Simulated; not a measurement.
# Simulated STM of Ag(110)-(1x3) missing row, part 2 of 2

Aim: Tersoff-Hamann images and vacuum spectra of Ag(110)-(1x3) missing row.

Plane-wave DFT, LDA, built-in PAW (the session's first sound run).

So far, work function, upper face (eV): step 2 (relaxing the slab) 4.71.

### 3. Band densities for the images (continued)

Band density in the ca plane at fractional y = 0.000, with atoms of Ag within 0.2 Å of it.

Values in units of 1e-3 Å⁻³, 13 rows by 16 columns, each cell a mean:
```
0.0 0.0 0.0 0.2 1.4 1.8 1.1 0.9 2.1 1.4 1.0 2.0 1.7 0.2 0.0 0.0
0.0 0.0 0.0 0.1 0.4 0.6 0.5 0.8 0.8 0.6 0.6 0.8 0.5 0.1 0.0 0.0
0.0 0.0 0.0 0.0 0.2 0.4 0.5 0.7 0.6 0.7 0.8 0.4 0.1 0.0 0.0 0.0
0.0 0.0 0.0 0.1 0.4 0.9 0.5 0.3 1.5 0.7 0.6 0.2 0.1 0.0 0.0 0.0
0.0 0.0 0.0 0.1 0.4 1.7 0.7 0.3 3.5 0.9 0.5 0.2 0.0 0.0 0.0 0.0
0.0 0.0 0.0 0.0 0.2 0.5 0.4 0.5 0.6 0.7 0.7 0.3 0.1 0.0 0.0 0.0
0.0 0.0 0.0 0.1 0.2 0.4 0.5 0.8 0.7 0.7 0.7 0.6 0.3 0.1 0.0 0.0
0.0 0.0 0.0 0.1 0.8 0.8 0.5 0.8 0.8 0.8 0.6 1.0 1.0 0.2 0.0 0.0
0.0 0.0 0.0 0.3 2.1 4.2 2.1 1.5 5.0 2.0 1.6 3.7 2.1 0.3 0.0 0.0
0.0 0.0 0.0 0.2 1.4 1.6 0.8 0.8 0.9 0.5 0.4 1.0 1.0 0.2 0.0 0.0
0.0 0.0 0.0 0.1 0.6 1.2 0.9 0.7 0.5 0.4 0.2 0.4 0.3 0.1 0.0 0.0
0.0 0.0 0.0 0.2 0.9 1.4 0.8 0.7 0.5 0.4 0.3 0.6 0.6 0.1 0.0 0.0
0.0 0.0 0.0 0.3 2.0 3.6 1.6 1.4 3.8 1.3 1.2 2.8 1.8 0.3 0.0 0.0
```
Columns run along c (16.0 Å, from fractional 0.13 to 0.83 of the cell), rows up along a (12.3 Å). Atoms in or near the plane, at fractional coordinates: Ag at (0.37, 0.00), Ag at (0.37, 0.33), Ag at (0.37, 0.67), Ag at (0.49, 0.00), Ag at (0.49, 0.33), Ag at (0.50, 0.67), Ag at (0.61, 0.00), Ag at (0.61, 0.33).

Band density in the ca plane at fractional y = 0.000, with atoms of Ag within 0.2 Å of it.

Ten steps, logarithmic in the rise over the least value, from '0' (0.00 × 1e-2 Å⁻³) to '9' (4.76 × 1e-2 Å⁻³), each cell a mean:
```
00000000113466678644568886534788665421000000
00000000012456655444555555444556665321000000
00000000012344555555555554455555554321000000
00000000011234455555555544555555443210000000
00000000011234455555555555555554432100000000
00000000012345555555555555555544321100000000
00000000012356666544455665554433211000000000
00000000012456689744457997544332210000000000
00000000012456678644456886544432210000000000
00000000012345655444455555555443211000000000
00000000012334555555555555555544321100000000
00000000011234455555555544555555432110000000
00000000011234455555555544455555543210000000
00000000012345555545555555445556654321000000
00000000112456666544556665444566665421000000
00000000123466689744568987534798665431000000
00000000113456678644568986544787665421000000
00000000012355655444555555544455554321000000
00000000011234555555555555555555543210000000
00000000001233444555555555555555433210000000
00000000001234445555555555555555443210000000
00000000012345555444555555555555544211000000
00000000012456666544556765544566665321000000
00000000113466689744578987534798665421000000
```
Columns run along c (16.0 Å, from fractional 0.13 to 0.83 of the cell), rows up along a (12.3 Å). Atoms in or near the plane, at fractional coordinates: Ag at (0.37, 0.00), Ag at (0.37, 0.33), Ag at (0.37, 0.67), Ag at (0.49, 0.00), Ag at (0.49, 0.33), Ag at (0.50, 0.67), Ag at (0.61, 0.00), Ag at (0.61, 0.33).

Band density in the ca plane at fractional y = 0.000, with atoms of Ag within 0.2 Å of it.

Values in Å⁻³, 13 rows by 16 columns, each cell a mean:
```
0.00 0.00 0.00 0.00 0.02 0.04 0.02 0.02 0.05 0.02 0.02 0.04 0.02 0.00 0.00 0.00
0.00 0.00 0.00 0.00 0.01 0.01 0.01 0.01 0.01 0.01 0.01 0.01 0.01 0.00 0.00 0.00
0.00 0.00 0.00 0.00 0.00 0.01 0.01 0.01 0.01 0.01 0.01 0.01 0.00 0.00 0.00 0.00
0.00 0.00 0.00 0.00 0.01 0.03 0.02 0.01 0.03 0.02 0.01 0.00 0.00 0.00 0.00 0.00
0.00 0.00 0.00 0.00 0.01 0.05 0.03 0.01 0.07 0.03 0.01 0.00 0.00 0.00 0.00 0.00
0.00 0.00 0.00 0.00 0.01 0.01 0.01 0.01 0.01 0.01 0.01 0.01 0.00 0.00 0.00 0.00
0.00 0.00 0.00 0.00 0.00 0.01 0.01 0.01 0.01 0.01 0.02 0.01 0.00 0.00 0.00 0.00
0.00 0.00 0.00 0.00 0.01 0.02 0.01 0.01 0.02 0.01 0.01 0.02 0.01 0.00 0.00 0.00
0.00 0.00 0.00 0.00 0.02 0.07 0.04 0.03 0.11 0.03 0.04 0.07 0.03 0.00 0.00 0.00
0.00 0.00 0.00 0.00 0.01 0.02 0.01 0.01 0.02 0.01 0.01 0.02 0.01 0.00 0.00 0.00
0.00 0.00 0.00 0.00 0.01 0.01 0.01 0.01 0.01 0.01 0.01 0.01 0.01 0.00 0.00 0.00
0.00 0.00 0.00 0.00 0.01 0.02 0.01 0.01 0.01 0.01 0.01 0.01 0.01 0.00 0.00 0.00
0.00 0.00 0.00 0.00 0.02 0.05 0.03 0.02 0.09 0.03 0.03 0.06 0.02 0.00 0.00 0.00
```
Columns run along c (16.0 Å, from fractional 0.13 to 0.83 of the cell), rows up along a (12.3 Å). Atoms in or near the plane, at fractional coordinates: Ag at (0.37, 0.00), Ag at (0.37, 0.33), Ag at (0.37, 0.67), Ag at (0.49, 0.00), Ag at (0.49, 0.33), Ag at (0.50, 0.67), Ag at (0.61, 0.00), Ag at (0.61, 0.33).

By hand: a state at energy E under a flat barrier decays with κ = 0.512 √(barrier in eV) Å⁻¹. For the window at +0.05 V the mean barrier is 4.72 − (+0.03) = 4.69 eV, so κ = 1.11 Å⁻¹ for states at the zone centre; the fit gives 1.23 Å⁻¹. It is larger, as for states with momentum along the surface, which decay faster.

Over the biases and setpoints the corrugation runs from 0.67 to 1.5 Å.

### 4. Varying the input

A run with a changed input: it repeats the earlier run that gave the images with kpoints.mp_grid.grid from [6, 20, 1] to [2, 5, 1]; its output block differs too.

Contents of input.yaml:

```yaml
crystal:
  lattice:
    - [12.27, 0.0, 0.0]
    - [0.0, 2.8920667351, 0.0]
    - [0.0, 0.0, 22.7841334701]
  atoms:
    - { symbol: Ag, position: [1.7e-09, 0.0, 0.3730666348] }
    - { symbol: Ag, position: [0.3333333317, 0.0, 0.3730666348] }
    - { symbol: Ag, position: [0.6666666667, 0.0, 0.3730666348] }
    - { symbol: Ag, position: [0.1666666667, 0.5, 0.4365333174] }
    - { symbol: Ag, position: [0.5000000017, 0.5, 0.4365333174] }
    - { symbol: Ag, position: [0.8333333317, 0.5, 0.4365333174] }
    - { symbol: Ag, position: [0.0014280862, 0.0, 0.493908479] }
    - { symbol: Ag, position: [0.3319052471, 0.0, 0.493908479] }
    - { symbol: Ag, position: [0.6666666667, 0.0, 0.4997975507] }
    - { symbol: Ag, position: [0.1666666667, 0.5, 0.5597357252] }
    - { symbol: Ag, position: [0.4988606568, 0.5, 0.5569422535] }
    - { symbol: Ag, position: [0.8344726766, 0.5, 0.5569422535] }
    - { symbol: Ag, position: [-0.0007118696, 0.0, 0.6121769869] }
    - { symbol: Ag, position: [0.334045203, 0.0, 0.6121769869] }
kpoints:
  mp_grid: { grid: [2, 5, 1] }
hamiltonian:
  xc: lda
scf:
  occupations: { method: fermi_dirac, width: 0.05 }
  convergence: { dr2_threshold: 1.0e-09 }
  n_extra_bands: 28
efield:
  axis: 3
  dipole_correction: true
  ramp_position: 0.97
  ramp_width: 0.06
output:
  band_densities: [{ e_range: [-0.4, 0] }, { e_range: [0, 0.4] }]
  write_potential: true
  write_density: true
  volumetric_format: npy
```

On the command line:

```console
$ dft run input.yaml --threads 4 --pin off --max-ram 6144MiB --backend cpu --events-out ev --progress --plain --runs-dir out
```

The job ended after 63 s (4 threads of Arm Neoverse N1, shared host; peak memory 2.6 GiB; 4 min of CPU time).

```csv
quantity,this run,earlier run,difference
"work function, upper face (eV)",4.868,4.719,0.15
"work function, lower face (eV)",4.710,4.586,0.12
dipole along the normal (e·Å),-0.03100,-0.02618,-0.0048
decay constant at -0.4 V (Å⁻¹),1.221,1.212,0.0093
"corrugation at -0.4 V, setpoint from 3 Å (Å)",1.292,1.195,0.097
decay constant at +0.4 V (Å⁻¹),1.214,1.213,0.0016
"corrugation at +0.4 V, setpoint from 3 Å (Å)",1.086,1.061,0.024
```

What moves beyond 0.01 in its unit (for the dipole 0.5 % and 5e-5 e·Å, for corrugations under 0.1 Å a tenth of their size): dipole along the normal (-0.00481 e·Å), work function, upper face (+0.149 eV), work function, lower face (+0.124 eV), corrugation at -0.4 V, setpoint from 3 Å (+0.0973 Å) and corrugation at +0.4 V, setpoint from 3 Å (+0.0245 Å).

The change shows in the results, which are not taken further.

### 5. The same run with other settings: basis.ecutwfc = "450 eV"

Another changed input: it repeats the earlier run that gave the images with basis.ecutwfc to 450 eV; its output block differs too.

Changes to input.yaml since step 4:

```diff
@@ -21,3 +21,3 @@
 kpoints:
-  mp_grid: { grid: [2, 5, 1] }
+  mp_grid: { grid: [6, 20, 1] }
 hamiltonian:
@@ -38 +38,3 @@
   volumetric_format: npy
+basis:
+  ecutwfc: "450 eV"
```

Elapsed: 8.9 min, on 4 threads; peak memory 5.2 GiB; 35 min of CPU time.

This step gave:

* energy at zero smearing: -104407.7160 eV
* dipole along the normal: -0.02617 e·Å

Tip height over the top atom over a1 and a2. Constant current at the density 6.303e-05 e/Å^3, sample bias -0.4 V.

Values in Å, 12 rows by 16 columns, each cell a mean:
```
3.24 3.11 2.96 2.98 3.14 3.25 3.23 3.07 2.76 2.40 2.13 2.16 2.45 2.81 3.09 3.24
3.24 3.11 2.95 2.97 3.13 3.24 3.22 3.06 2.76 2.40 2.13 2.16 2.45 2.81 3.08 3.23
3.23 3.10 2.94 2.96 3.12 3.23 3.22 3.06 2.76 2.40 2.14 2.16 2.45 2.80 3.08 3.23
3.22 3.09 2.93 2.95 3.11 3.22 3.21 3.05 2.75 2.40 2.14 2.16 2.45 2.80 3.07 3.22
3.21 3.08 2.93 2.94 3.10 3.22 3.20 3.04 2.75 2.40 2.14 2.17 2.45 2.79 3.06 3.21
3.21 3.08 2.92 2.94 3.10 3.21 3.20 3.04 2.75 2.40 2.14 2.17 2.45 2.79 3.06 3.21
3.21 3.08 2.92 2.94 3.10 3.21 3.20 3.04 2.75 2.40 2.14 2.17 2.45 2.79 3.06 3.21
3.21 3.08 2.93 2.95 3.11 3.22 3.20 3.05 2.75 2.40 2.14 2.17 2.45 2.80 3.07 3.21
3.22 3.09 2.94 2.96 3.12 3.23 3.21 3.05 2.76 2.40 2.14 2.16 2.45 2.80 3.07 3.22
3.23 3.10 2.95 2.97 3.13 3.24 3.22 3.06 2.76 2.40 2.13 2.16 2.45 2.80 3.08 3.23
3.24 3.11 2.96 2.97 3.13 3.25 3.23 3.06 2.76 2.40 2.13 2.16 2.45 2.81 3.09 3.24
3.24 3.11 2.96 2.98 3.14 3.25 3.23 3.07 2.76 2.40 2.13 2.16 2.45 2.81 3.09 3.24
```
Columns: a1 from 0 to 0.967; rows upwards: a2 from 0 to 0.958.

Tip height over the top atom over a1 and a2. Constant current at the density 5.151e-05 e/Å^3, sample bias +0.4 V.

Values in Å, 12 rows by 16 columns, each cell a mean:
```
3.20 3.08 2.97 2.98 3.10 3.20 3.21 3.09 2.85 2.52 2.23 2.26 2.57 2.89 3.11 3.22
3.19 3.08 2.97 2.98 3.10 3.20 3.21 3.09 2.85 2.52 2.23 2.26 2.57 2.88 3.11 3.21
3.19 3.07 2.96 2.97 3.09 3.19 3.20 3.09 2.84 2.52 2.24 2.27 2.57 2.88 3.10 3.21
3.18 3.07 2.96 2.97 3.09 3.19 3.19 3.08 2.84 2.52 2.24 2.27 2.57 2.88 3.10 3.20
3.17 3.06 2.95 2.96 3.08 3.18 3.19 3.08 2.84 2.52 2.24 2.27 2.57 2.88 3.09 3.20
3.17 3.06 2.95 2.96 3.08 3.18 3.19 3.08 2.84 2.52 2.24 2.27 2.57 2.87 3.09 3.19
3.17 3.06 2.95 2.96 3.08 3.18 3.19 3.08 2.84 2.52 2.24 2.27 2.57 2.88 3.09 3.20
3.18 3.06 2.95 2.96 3.08 3.18 3.19 3.08 2.84 2.52 2.24 2.27 2.57 2.88 3.10 3.20
3.18 3.07 2.96 2.97 3.09 3.19 3.20 3.08 2.84 2.52 2.24 2.27 2.57 2.88 3.10 3.20
3.19 3.08 2.96 2.98 3.09 3.20 3.20 3.09 2.84 2.52 2.23 2.26 2.57 2.88 3.11 3.21
3.19 3.08 2.97 2.98 3.10 3.20 3.21 3.09 2.85 2.52 2.23 2.26 2.57 2.88 3.11 3.21
3.20 3.08 2.97 2.98 3.10 3.20 3.21 3.10 2.85 2.52 2.23 2.26 2.57 2.89 3.11 3.22
```
Columns: a1 from 0 to 0.967; rows upwards: a2 from 0 to 0.958.

```csv
quantity,this run,earlier run,difference
"work function, upper face (eV)",4.719,4.719,-7.8e-5
"work function, lower face (eV)",4.586,4.586,-3.4e-5
dipole along the normal (e·Å),-0.02617,-0.02618,9.0e-6
decay constant at -0.4 V (Å⁻¹),1.212,1.212,-3.2e-5
"corrugation at -0.4 V, setpoint from 3 Å (Å)",1.195,1.195,-3.2e-5
decay constant at +0.4 V (Å⁻¹),1.213,1.213,-2.8e-5
"corrugation at +0.4 V, setpoint from 3 Å (Å)",1.061,1.061,-1.9e-5
```

Nothing in the table moves by 0.01 in its unit (for the dipole 0.5 % and 5e-5 e·Å). The run took 12 SCF cycles against 10.

### 6. Results

```yaml
work_function: 4.72 eV
filled_states_sample_bias_minus_0p05_v_setpoint_the_mean_density_at_3_a: corrugation 1.5 Å, highest over Ag
filled_states_sample_bias_minus_0p05_v_setpoint_the_mean_density_at_5_a: corrugation 1.0 Å, highest over Ag
filled_states_sample_bias_minus_0p4_v_setpoint_the_mean_density_at_3_a: corrugation 1.2 Å, highest over Ag
filled_states_sample_bias_minus_0p4_v_setpoint_the_mean_density_at_5_a: corrugation 0.71 Å, highest over Ag
filled_states_sample_bias_minus_1p2_v_setpoint_the_mean_density_at_3_a: corrugation 1.5 Å, highest over Ag
filled_states_sample_bias_minus_1p2_v_setpoint_the_mean_density_at_5_a: corrugation 0.96 Å, highest over Ag
empty_states_sample_bias_plus_0p05_v_setpoint_the_mean_density_at_3_a: corrugation 1.1 Å, highest over Ag
empty_states_sample_bias_plus_0p05_v_setpoint_the_mean_density_at_5_a: corrugation 0.70 Å, highest over Ag
empty_states_sample_bias_plus_0p4_v_setpoint_the_mean_density_at_3_a: corrugation 1.1 Å, highest over Ag
empty_states_sample_bias_plus_0p4_v_setpoint_the_mean_density_at_5_a: corrugation 0.67 Å, highest over Ag
empty_states_sample_bias_plus_1p2_v_setpoint_the_mean_density_at_3_a: corrugation 1.5 Å, highest over Ag
empty_states_sample_bias_plus_1p2_v_setpoint_the_mean_density_at_5_a: corrugation 1.2 Å, highest over Ag
```

The bright spots lie over Ag in the filled states and over Ag in the empty states, with corrugations from 0.67 to 1.5 Å. Between 3 and 5 Å the density falls as exp(−2κz) with κ from 1.04 to 1.23 Å⁻¹, so the current drops by a factor of 7.9 to 12 per ångström. Windows of 0.1 eV or less hold few states of the mesh, so their images are sensitive to sampling. The Tersoff-Hamann model takes an s-wave tip and leaves out forces between tip and sample. The in-plane cell was held at the value typed in, not relaxed. Spin-orbit coupling is left out, which matters for the bands of elements this heavy.

[Logs are printed without paths, hosts, clocks, repeated set-up lines and the standing remarks that a program may print on its own settings, such as how far it seeks lower states.]

[Hosts, paths, dates, database ids (printed as entryN), source tags and the programs' standing remarks are cut or masked in the printed files.]
